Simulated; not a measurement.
# Surface core-level shift of Ir 4f on a five-layer Ir(111) slab, and the attenuation of the deeper line

Atoms in the outermost layer of an iridium crystal hold their 4f electrons with a slightly different energy from atoms further down. In photoemission this splits the 4f line, and the split lets surface atoms be followed during adsorption or catalysis. We ask how much of the shift is already present in the ground-state potential, how much comes from the screening of the core hole, and how much weaker the line of the deeper atom is.

## Level shift and binding energy

Let δφ(**r**) be the difference in electrostatic potential between two sites, each measured from its own nucleus. To first order, a core orbital ψ shifts by

Δε = −e ∫ |ψ(**r**)|² δφ(**r**) d³r

We expand δφ about the nucleus. Averaged over the seven 4f orbitals, the charge cloud is spherical, so the linear term vanishes. With ∇²δφ = −δρ/ε₀, the quadratic term gives

Δε = −e [δφ(0) − ⟨r²⟩ δρ/(6ε₀) + …]

where δρ is the difference in charge density inside the core. For a compact orbital ⟨r²⟩ is small. The first approximation is to keep only Δε = −eΔφ, with Δφ taken at the nucleus. The change in exchange–correlation potential is dropped as well.

Photoemission measures a difference of total energies. Move a fraction x of an electron from the core orbital to the Fermi level μ. The total energy then changes at the rate μ − ε(x), so

B = ∫₀¹ [μ − ε(x)] dx = μ − ε(0) − ∫₀¹ [ε(x) − ε(0)] dx

The last integral has two parts. One is the loss of the orbital's own self-repulsion, which is nearly the same at every site. The other is the relaxation energy R of the remaining electrons. With a common μ, the difference between the sites is

ΔB = eΔφ − ΔR

The first term is the initial-state shift and the second the final-state part.

## Mean free path and attenuation

An electron of speed v in a medium of dielectric function ε(ω) is slowed by the field it induces. The energy lost per unit length is

dW/ds = (e²/ε₀v) ∫ d³q/(2π)³ · (**q**·**v**)/q² · Im[−1/ε(**q**·**v**)]

Put ω = **q**·**v** and integrate over the angles. Dividing by ħω inside the integral turns energy lost into number of losses:

1/λ = (2/πħv²)(e²/4πε₀) ∫ dq/q ∫₀^(qv) dω Im[−1/ε(ω)]

For a free-electron gas ε = 1 − ω_p²/ω², so Im(−1/ε) = (π/2) ω_p δ(ω − ω_p). The upper limit of the frequency integral requires q ≥ q_min = ω_p/v. Above q_c ≈ ω_p/v_F the plasmon decays into electron–hole pairs, and we cut the integral there. With e²/4πε₀ = ħ²/(m₀a_B) and E = m₀v²/2,

1/λ = (ħω_p/2a_BE) ln(v/v_F)

E is counted from the bottom of the band, and v/v_F = √(E/E_F). Filling the Fermi sphere gives E_F = (ħ²/2m₀)(3π²n)^(2/3). From ω_p² = ne²/(ε₀m₀) follows (ħω_p)² = 8πn (e²/4πε₀)(ħ²/2m₀).

Along a path s the unscattered intensity obeys dI/ds = −I/λ. With s = z/cos θ,

I(z) = I(0) exp[−z/(λ cos θ)]

Refraction at the surface and elastic scattering are left out.

## The iridium slab

| quantity | symbol | value | unit | origin |
| --- | --- | --- | --- | --- |
| electrostatic potential at the outer Ir nucleus, from the cell's mean (own nucleus left out) | φ_o | −15857.932 | V | computed [1] |
| the same at the deeper Ir nucleus | φ_d | −15857.460 | V | computed [1] |
| 4f binding energy of the deeper site from the Fermi level, total-energy difference with a screened core hole (centre of gravity) | B_d | 61.850 | eV | computed [1] |
| the same for the outer site | B_o | 61.180 | eV | computed [1] |
| depth of the outer site below the outermost atom | z_o | 0 | Å | from the cell |
| depth of the deeper site | z_d | 4.42 | Å | from the cell |
| work function | Φ | 5.89 | eV | computed [1] |
| valence-electron density (outer electrons over the area times the thickness of the slab plus 2 Å) | n | 0.653 | 1/Å³ | from the cell |
| photon energy | hν | 860 | eV | chosen condition |
| emission angle from the normal | θ | 60 | deg | chosen condition |

[1] Computed: unnamed code, DFT, LDA, plane-wave PAW, own files, scalar-relativistic.

Constants: ħ^2/2m_0 = 3.81 eV Å²; e^2/4πε_0 = 14.4 eV Å; a_B = 0.52918 Å.

The deeper site lies two layer spacings down. With five atoms in the cell there is one atom per layer, and this site is the middle of the slab. The layers keep the spacing of the bulk crystal; relaxation of the surface is left out.

**Initial-state shift, outer less deeper**

Δ_i = e(φ_o − φ_d) = (−15857.932) − (−15857.460) = −0.472 eV

The huge common part comes mostly from each atom's own core electrons and cancels. The potential at the outer nucleus is more negative, so its 4f electrons are less strongly bound.

**Shift with the screened hole**

Δ_f = B_o − B_d = 61.180 − 61.850 = −0.670 eV

**Final-state part**

Δ_f − Δ_i = −0.670 − (−0.472) = −0.20 eV

Read as −ΔR, this means that the outer site relaxes more, by 0.20 eV.

**Kinetic energy in vacuum, deeper site**

E_kin = hν − B_d − Φ = 860 − 61.850 − 5.89 = 792.3 eV

**Fermi energy of the equivalent electron gas**

E_F = 3.81 × (3π² × 0.653)^(2/3) = 3.81 × 19.33^(2/3) = 27.4 eV

**Plasma energy**

ħω_p = √(8π × 0.653 × 14.4 × 3.81) = √(16.41 × 14.4 × 3.81) = 30.0 eV

**Kinetic energy inside the metal**

E = E_kin + Φ + E_F = 792.3 + 5.89 + 27.4 = 825.6 eV

**Mean free path**

ln √(825.6/27.4) = ln 5.489 = 1.703

λ = 2 × 0.52918 × 825.6/(30.0 × 1.703) = 17 Å

**Relative intensity per atom**

I_d/I_o = exp[−4.42/(17 × cos 60°)] = exp(−4.42/8.500) = 0.59

| step | symbol | value | unit |
| --- | --- | --- | --- |
| initial-state shift, outer less deeper | Δ_i | −0.472 | eV |
| shift with the screened hole | Δ_f | −0.670 | eV |
| final-state part | Δ_f - Δ_i | −0.20 | eV |
| kinetic energy in vacuum, deeper site | E_kin | 792.3 | eV |
| free-electron Fermi energy | E_F | 27.4 | eV |
| plasma energy | ħω_p | 30.0 | eV |
| kinetic energy inside | E | 825.6 | eV |
| mean free path for plasmon loss | λ | 17 | Å |
| intensity of the deeper site relative to the outer one, per atom | I_d/I_o | 0.59 | – |

## How far the numbers hold

| quantity | estimate | reference | unit | estimate less reference |
| --- | --- | --- | --- | --- |
| initial-state shift, against the total-energy (screened-hole) shift | −0.472 | −0.670 (a) | eV | +0.198 |

(a) Full calculation, as in [1].

The reference is a total-energy calculation in the local-density approximation, not a measurement. The ground-state potential gives the right sign and about seven tenths of the shift. It misses by 0.198 eV, on the side of too small a shift. This is the outermost layer against the middle one. Against the second layer the sign is right as well, and the miss is clearly smaller. Between the second and the middle layer the potential fails: it makes the 4f electrons of the second layer slightly more strongly bound, whereas the total energies make them less strongly bound.

Stronger screening at the surface is one possible reading of the miss. The d band is narrower there, which can make the response more local; for this slab that is a conjecture. A good part of the miss arises between the second and the middle layer, so a special response of the outermost atom cannot be the whole explanation. The neglected change in exchange–correlation potential also enters the difference, and so do two further effects:

- **Repeated holes.** With one atom per layer in the cell, every atom of the chosen layer carries a hole. Both sites have the same arrangement of neighbouring holes, but the surface screens their interaction differently, so it cancels only in part. An error of the order of 0.1 eV is conceivable. A laterally larger cell would settle its sign and size.
- **Finite size of the 4f orbital.** If the outer atom has extra electron charge inside its core, the δρ term shows that the potential at the nucleus overstates the initial-state shift. The true final-state part would then be larger than 0.20 eV. The compactness of 4f argues for a small correction.

The 0.20 eV is therefore everything the potential at the nucleus leaves out for this pair of layers. How much of it is screening cannot be separated here.

Two limits concern the shifts themselves. In a relaxed slab the outer atoms would sit at a different height, which changes both their potential and their binding energy; −0.472, −0.670 and −0.20 eV hold for the unrelaxed geometry only. And since the second and the middle layer still differ in binding energy, five layers do not show that the middle one already stands for the bulk. A relaxed slab and a thicker one are left out here.

The mean free path has no reference here, and it is probably too long. Electron–hole pairs and d-band transitions add losses, and treating the 5d electrons as free puts the bottom of the band too deep. The exponent in the intensity is about one half, so a mean free path shorter by a third would bring the ratio a little below one half. The value 0.59 is best taken as an upper estimate for one deeper atom. In a thick crystal the bulk line collects all the lower layers, and photoelectron diffraction can change either line noticeably.

## Rule of thumb

For the outermost layer of this unrelaxed slab against a deeper one, the difference in electrostatic potential at the nuclei gives the sign and the larger part of the core-level shift. Against the middle layer about 0.2 eV is left over, not all of it necessarily screening. A potential difference no larger than this remainder does not settle even the sign, and between the second and the middle layer the sign does come out wrong. For other metals the rule is a guess to be tested, and it should not be carried over to insulators or to sites whose screening differs strongly.

Measured cost of this study's runs, whether or not they are used above (Ir, 5 atoms, k-mesh 18×18×1), all on 4 threads of Arm Neoverse V1, shared host:

| run | level | cutoff | runs | wall time |
| --- | --- | --- | --- | --- |
| relaxation of atoms | PBE | 420 eV | 2 | 17 to 18 s each |
| SCF, core-level binding energies and fields at the nuclei | LDA | 620 eV | 1 | 2.5 min |
